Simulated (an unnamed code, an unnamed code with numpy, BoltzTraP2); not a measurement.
# Band extrema and thermoelectric coefficients of Ag3TeF (invented, antiperovskite type), part 4 of 4

Aim: where do the bands of Ag3TeF (invented, antiperovskite type) have their extrema, how heavy are electrons and holes, and what Seebeck coefficient follows?

unnamed code; DFT PBEsol, scalar-relativistic, plane waves, PAW.

So far, gap on the ground-state mesh (eV): step 3 (relaxing the structure, smearing width 0.1 eV) 1.48; step 9 (effective masses) 1.48.

## Step 11: BoltzTraP2

BoltzTraP2 reads the same dense bands, as an independent check.

This step: DFT PBEsol, scalar-relativistic, plane waves, PAW; rigid bands, constant relaxation time (BoltzTraP2 26.3.1).

The run is started by

```sh
$ btp2 -vv -n 4 interpolate -m 8 -e -0.1 -E 0.1 boltztrap.boltztrap
$ btp2 -vv -n 4 integrate interpolation.bt2 300:1000:300
```

Numbers of over 12 decimals in the logs are rounded to 6 here.

Log:

```text
[... loader messages cut ...]
INFO    │ successfully loaded a VASP calculation
INFO    │ Fermi energy: 0.254589
INFO    │ Number of independent second-order linear response tensors: 1
INFO    │ Nvalence (before BANDANA) = 80.0
INFO    │ BANDANA output
INFO    │ 34 0.119697 0.194119 True
INFO    │ 35 0.119697 0.194119 True
INFO    │ 36 0.122685 0.194119 True
INFO    │ 37 0.209695 0.222216 True
INFO    │ 38 0.209695 0.227350 True
INFO    │ 39 0.209695 0.227350 True
INFO    │ 40 0.281824 0.365769 True
INFO    │ 41 0.306728 0.371099 True
INFO    │ 42 0.306728 0.432693 True
INFO    │ Nvalence (after BANDANA chops off low and high lying bands) = 12.0
INFO    │ there are 56 irreducible k points in the input
INFO    │ 448 irreducible k points have been requested
INFO    │ 48 unique rotations
INFO    │ 21504 total k points in the sphere
INFO    │ 605 irreducible k points have been generated
INFO    │ the interpolation took 0.03 s
INFO    │ about to save the results to <dir>
INFO    │ saving the results took 0.0282 s
INFO    │ successfully loaded a BT2 calculation
INFO    │ Fermi energy: 0.254589
INFO    │ sucessfully loaded interpolation.bt2
INFO    │ rebuilding the bands took 0.142 s
INFO    │ computing the DOS took 0.0771 s
INFO    │ smoothing the DOS took 0.000387 s
INFO    │ Temperatures: [300. 600. 900.]
INFO    │ Fermi level from DFT: 0.254589
INFO    │ Refined Fermi level: 0.254514
INFO    │ Intrinsic chemical potential for each T: [0.25451431 0.25451431 0.25451431]
INFO    │ Chemical potentials: [0.14604309 0.1465178  0.14699251 0.14746722 0.14794193 0.14841664
INFO    │  ...
INFO    │ computing the FD moments took 0.0825 s
INFO    │ trace output file: interpolation.trace
INFO    │ conductivity/seebeck output file: interpolation.condtens
INFO    │ Hall coefficient output file: interpolation.hall
```

Run time: 2.1 s. Hardware: 4 threads of AMD EPYC 9R45, shared host; peak memory 0.98 GiB; 2.3 s of CPU time.

Resolved: 1.6 or more steps of the interpolation mesh to the thermal or Fermi wavevector, and some 400 points in the thermal shell; interpolated between the rows of .condtens and .halltens to the stated doping; x, y and z agree. Transport, by row:

```
T (K)  doping (cm^-3, + holes)  mu - E_VBM (eV)  S x (uV/K)  sigma/tau x (1/(Ω m s))  kappa_e/tau x (W/(m K s))  R_H xyz, B along z (cm³/C)  resolved by the mesh
  300                 -1.00e21            1.924       -79.9                  4.64e19                    3.67e14                    -0.00134                   yes
  300                 -3.00e20            1.821       -69.8                  1.44e19                    1.50e14                     -0.0118                   yes
  300                 -1.00e20            1.693       -50.9                  6.54e18                    4.85e13                     -0.0525                    no
  300                 -3.00e19            1.585       -95.3                  2.33e18                    1.57e13                      -0.202                    no
  300                 -1.00e19            1.523      -161.7                  8.13e17                    5.01e12                      -0.637                    no
  300                 -1.00e18            1.445      -336.3                  8.33e16                    5.04e11                       -6.52                    no
  300                  1.00e18           0.1853       840.5                  6.42e15                    2.65e10                        2.76                   yes
  300                  1.00e19           0.1257       642.2                  6.42e16                    2.66e11                       0.275                   yes
  300                  3.00e19           0.0972       547.7                  1.92e17                    7.97e11                      0.0912                   yes
  300                  1.00e20           0.0657       444.4                  6.40e17                    2.64e12                      0.0268                   yes
  300                  3.00e20           0.0363         351                  1.91e18                    7.81e12                     0.00842                   yes
  300                  1.00e21           0.0018       250.6                  6.23e18                    2.49e13                     0.00202                   yes
  600                 -1.00e21            1.895      -139.2                  4.50e19                    6.66e14                    -8.27e-4                   yes
  600                 -3.00e20            1.776      -147.2                  1.50e19                    3.33e14                     -0.0102                   yes
  600                 -1.00e20            1.662      -137.6                  6.08e18                    1.26e14                     -0.0492                   yes
  600                 -3.00e19            1.553      -185.7                  2.11e18                    3.52e13                      -0.191                    no
  600                 -1.00e19            1.476      -261.5                  7.36e17                    1.13e13                      -0.599                   yes
  600                 -1.00e18            1.347      -450.2                  7.53e16                    1.10e12                       -6.12                   yes
  600                  1.00e18           0.4332       892.2                  4.68e15                    2.14e10                      -0.587                   yes
  600                  1.00e19           0.3142       693.8                  4.67e16                    2.14e11                     -0.0591                   yes
  600                  3.00e19           0.2573       599.1                  1.40e17                    6.43e11                       -0.02                   yes
  600                  1.00e20           0.1948       495.3                  4.66e17                    2.14e12                     -0.0063                   yes
  600                  3.00e20           0.1373       400.6                  1.39e18                    6.40e12                    -0.00238                   yes
  600                  1.00e21           0.0726       296.5                  4.56e18                    2.11e13                    -0.00101                   yes
  900                 -1.00e21            1.858      -174.5                  4.39e19                    9.09e14                    -4.37e-4                   yes
  900                 -3.00e20            1.719      -213.4                  1.46e19                    4.39e14                    -0.00822                   yes
  900                 -1.00e20            1.601      -242.4                  5.48e18                    1.89e14                     -0.0407                   yes
  900                 -3.00e19            1.485      -304.7                  1.80e18                    6.16e13                      -0.163                   yes
  900                 -1.00e19            1.391      -384.2                  6.19e17                    2.09e13                      -0.518                   yes
  900                 -1.00e18            1.208      -574.9                  6.30e16                    2.11e12                        -5.3                   yes
  900                  1.00e18           0.6954       863.2                  3.66e15                    3.24e11                       -5.64                   yes
  900                  1.00e19           0.5169       711.3                  3.57e16                    1.89e11                      -0.366                   yes
  900                  3.00e19           0.4316         617                  1.07e17                    4.93e11                      -0.122                   yes
  900                  1.00e20            0.338       513.3                  3.56e17                    1.62e12                     -0.0367                   yes
  900                  3.00e20           0.2521       418.4                  1.06e18                    4.84e12                     -0.0125                   yes
  900                  1.00e21           0.1563       313.9                  3.48e18                    1.60e13                    -0.00407                   yes
```

Where its mesh resolves the carriers it lies within 5 µV/K of the own sums, in the mean over directions.

## Step 12: Transport again, with the gap or the interpolation changed

Another number of star functions tests whether the interpolation has settled.

This step: DFT PBEsol, scalar-relativistic, plane waves, PAW (unnamed code with numpy post-processing).

Numbers from this step:

| Property | Result |
| --- | --- |
| electron density-of-states mass at 300 K | 0.313 m_e, all valleys; rough where light |

Mean of the diagonal. Table of Seebeck coefficient by n-type doping:

```
n-type doping (cm^-3)  300 K (μV/K)  600 K (μV/K)  900 K (μV/K)
               1.0e17          -539          -646          -749
               1.0e18          -342          -449          -574
               3.0e18          -251          -356          -481
               1.0e19             -          -259          -383
               3.0e19             -          -183          -304
               1.0e20         -50.8          -139          -243
               3.0e20         -69.2          -148          -214
               1.0e21         -83.5          -138          -174
```

Mean of the diagonal. The Seebeck coefficient by p-type doping:

```
p-type doping (cm^-3)  300 K (μV/K)  600 K (μV/K)  900 K (μV/K)
               1.0e17          1038          1091          -253
               1.0e18           840           892           862
               3.0e18           745           798           810
               1.0e19           641           694           712
               3.0e19           547           599           617
               1.0e20           443           496           514
               3.0e20           350           401           419
               1.0e21           250           297           314
```

Settings: bands on 10×10×10 points, 185 star functions (2 a point), sums on 50×50×50; no shift of the gap.

For p-type 1e18 cm⁻³ at 900 K the Seebeck coefficient goes from 862 to 862 µV/K.

## Step 13: Results

```json
{"gap": "1.482 eV, indirect", "valence-band maximum": "M", "conduction-band minimum": "Γ", "electron masses (mₑ)": "0.299, 0.299, 0.299", "hole valleys": "3", "hole masses along [100], from the top branch down (mₑ)": "3.14, 3.14", "hole masses along [111], from the top branch down (mₑ)": "4.16, 1.42", "Seebeck coefficient at 300 K, n-type 1e19 cm⁻³ (x, y, z)": "-160, -160, -160 µV/K", "Seebeck coefficient at 300 K, p-type 1e19 cm⁻³ (x, y, z)": "641, 641, 641 µV/K"}
```

**Reading.** Ag3TeF (invented, antiperovskite type) has an indirect gap of 1.48 eV at this level, from M to Γ, with conductivity masses of 0.30 mₑ (from the curvature) for electrons and 4.4 mₑ (thermal average) for holes. The conduction valley is nearly isotropic. The valence top is 2-fold degenerate, so holes have several branches whose masses depend on direction. At 1e20 cm⁻³ and 300 K the power factor over τ is larger for holes, by a factor of 7.2; equal relaxation times are assumed, which favours heavy bands. At low doping and high temperature, carriers excited across this gap cut the Seebeck coefficient and raise the Lorenz number. BoltzTraP2 and the finer own interpolation differ by 0 µV/K in the median over 31 shared points, 4 at most. Between 1e17 and 1e18 cm⁻³ the Seebeck coefficient of holes falls by 198 µV/K, the (k/e) ln 10 = 198 µV/K a decade of a non-degenerate gas. At 300 K and 1e18 cm⁻³ the holes give a Lorenz number of 1.39e-8 V²/K², against 1.86e-8 for one parabolic band: bands that are flat along one direction or narrow against kT pull it down (1.49e-8 in two dimensions). Holes this heavy tend to trap themselves as small polarons, for which band transport fails. Semilocal functionals usually give gaps that are too small, and light masses that are too light along with them. Spin–orbit coupling is left out, which can shift and split bands of the heavier elements. The structure was built on a prototype and is not known to exist; its stability against other structures was not tested. A zone-centre mode is imaginary: this structure is unstable and would distort. An elastic constant combination is negative: this structure is mechanically unstable. Heavy hole masses rest on level differences of a few meV, which the changing plane-wave count disturbs at this cutoff; they can be off by a quarter.

[Launcher and loader lines and one remark on files are left out of these logs.]

[Logs are printed without paths, hosts, clocks, repeated set-up lines and the standing remarks that a program may print on its own settings, such as how far it seeks lower states.]

[Hosts, paths, dates, database ids (printed as entryN), source tags and the programs' standing remarks are cut or masked in the printed files.]
